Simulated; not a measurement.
## Pb(111): dipole of the cell against applied field, fitted and tested on a withheld row

System: Pb(111), 6 Pb in the cell. Cell as run: a = 3.500, b = 3.500, c = 32.289 Å, angles 90.0, 90.0, 60.0°, 6 atoms. From the study “How Pb(111) screens a field”.

Method: plane-wave DFT, PBE, built-in PAW; screening of a field by a metal slab. The program's warnings: xc potential rough in thin density. The atoms are held at bulk positions with the tabulated experimental lattice constant.

The table, with one value held back:

```tsv
applied field (V/Å)	dipole of the cell (e·Å)
-0.2	-0.2099
-0.1	-0.1049
-0.05	-0.0525
0	0.0000
0.05	0.0525
0.1	0.1049
0.2	0.2099
0.4	?
```

Q: What dipole of the cell should the row at applied field = 0.4 V/Å hold? Fit a suitable law to the other rows.

**Law.** In a weak field the induced dipole is proportional to the field, so the points should lie on a straight line whose intercept is the permanent dipole. In symbols, p = c0 + c1 F, with dipole of the cell in e·Å.

**Fit.** Least squares on 7 rows: the means are -3.9651e-18 for F and 3.9651e-18 for the value; the sums about the means are Sxx = 0.105 and Sxy = 0.11019. So c1 = Sxy/Sxx = 1.04943 and c0 = 3.9651e-18 − c1 × (-3.9651e-18) = 0.

```tsv
applied field (V/Å)	computed	fit	computed − fit
-0.2	-0.2099	-0.20989	-0.00001
-0.1	-0.1049	-0.10494	0.00004
-0.05	-0.0525	-0.05247	-0.00003
0	0.0000	0.00000	0.00000
0.05	0.0525	0.05247	0.00003
0.1	0.1049	0.10494	-0.00004
0.2	0.2099	0.20989	0.00001
```

The slope, 1.05 e Å²/V, is the response of the cell; times 14.40 eV Å it is a polarisability volume α of 15.1 Å³. Over the cell's area of 10.61 Å², 4πα/A = 17.9 Å, which in a slab model is d (1 − 1/ε).

**Prediction.** At applied field = 0.4 V/Å the law predicts 0.41977 e·Å. The computed value is 0.4201 e·Å, 0.00033 above the prediction (0.1 % of it). The row lies beyond the fitted rows, so this is an extrapolation. The miss is 11 times the rms residual of the fit, 0.00003.

Wall times in the study that this comes from, which may hold more runs than are used here (SCF, PBE, Pb, 6 atoms, k-mesh 18×18×1, cutoff 420 eV): 8 runs, 14 to 19 s each, on 4 threads of Intel Xeon Platinum 8488C (Sapphire Rapids), shared host.

[Logs are printed without paths, hosts, clocks, repeated set-up lines and the standing remarks that a program may print on its own settings, such as how far it seeks lower states.]

[Hosts, paths, dates, database ids (printed as entryN), source tags and the programs' standing remarks are cut or masked in the printed files.]

[Maps of the electrostatic potential energy from the program leave out the sawtooth potential of an applied field or a dipole correction, so their vacuum need not be flat; planar profiles and work functions include it.]
